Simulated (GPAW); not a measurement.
Two runs on CaSe (honeycomb monolayer).

The cell holds 2 atoms: 1 Ca and 1 Se. Its edges and angles: a = 4.683 Å, b = 4.683 Å, c = 11.400 Å, α = 90.0°, β = 90.0°, γ = 120.0°. Vacuum lies along c.

```
Ca Se
1.0
     4.68315    0.00000    0.00000
    -2.34157    4.05572    0.00000
     0.00000    0.00000   11.40000
Ca Se
1 1
Direct
  0.33333 0.66667 0.49884
  0.66667 0.33333 0.50118
```

The structure was relaxed with LDA. The runs that relaxed it are not among those shown.

The first (GPAW, one-shot HSE06 on LDA, PAW, 6×6×1 mesh, static) moved the gap on the mesh from 2.99 eV to 4.01 eV.

**Question.** What gap does the second give (GPAW, G0W0 on LDA, extrapolated in the cutoff, PAW, 6×6×1 mesh, screening to 80 eV, full frequency, Hilbert transform)?

5.75 eV, that is +1.73 eV from the first. The hybrid holds a fixed share of exchange, while G0W0 computes the screening of this system.

These stock PAW sets were not made for GW; the filled d or f shell of Se lies in the frozen core, which bears on start and correction.

In the G0W0, extrapolated in the cutoff run levels were corrected at 2 k points alone, so a gap called «on the mesh» is the least over those, and an edge elsewhere would be missed.

Wall times in the study that this comes from, which may hold more runs than are used here (GPAW, CaSe, 2 atoms, cutoff 450 eV), on shared hosts:

| run | level | k-mesh | bands | screening cutoff | frequencies | hardware | wall time |
| --- | --- | --- | --- | --- | --- | --- | --- |
| SCF | LDA | 9×9×1 | – | – | – | 8 MPI ranks of Arm Neoverse V1 | 16 s |
| states at fixed density | LDA | 6×6×1 | 361 | – | – | 7 MPI ranks of Arm Neoverse V1 | 2.2 min |
| hybrid levels | HSE06 on LDA | 6×6×1 | – | – | – | 8 MPI ranks of Arm Neoverse V1 | 3.2 s |
| G0W0 | LDA | 6×6×1 | – | 80 eV | full frequency | 8 MPI ranks of Arm Neoverse V1 | 4.7 min |

Each time is that of one step. Some steps read the files of earlier runs, which need not all be listed here.

[Paths, hosts, dates, memory and timing lines, banners, echoed tables and standing remarks are left out of the program output.]

[Logs are printed without paths, hosts, clocks, repeated set-up lines and the standing remarks that a program may print on its own settings, such as how far it seeks lower states.]

[Runs of the session that timed out or met a known fault of the program may be left out.]

[Hosts, paths, dates, database ids (printed as entryN), source tags and the programs' standing remarks are cut or masked in the printed files.]
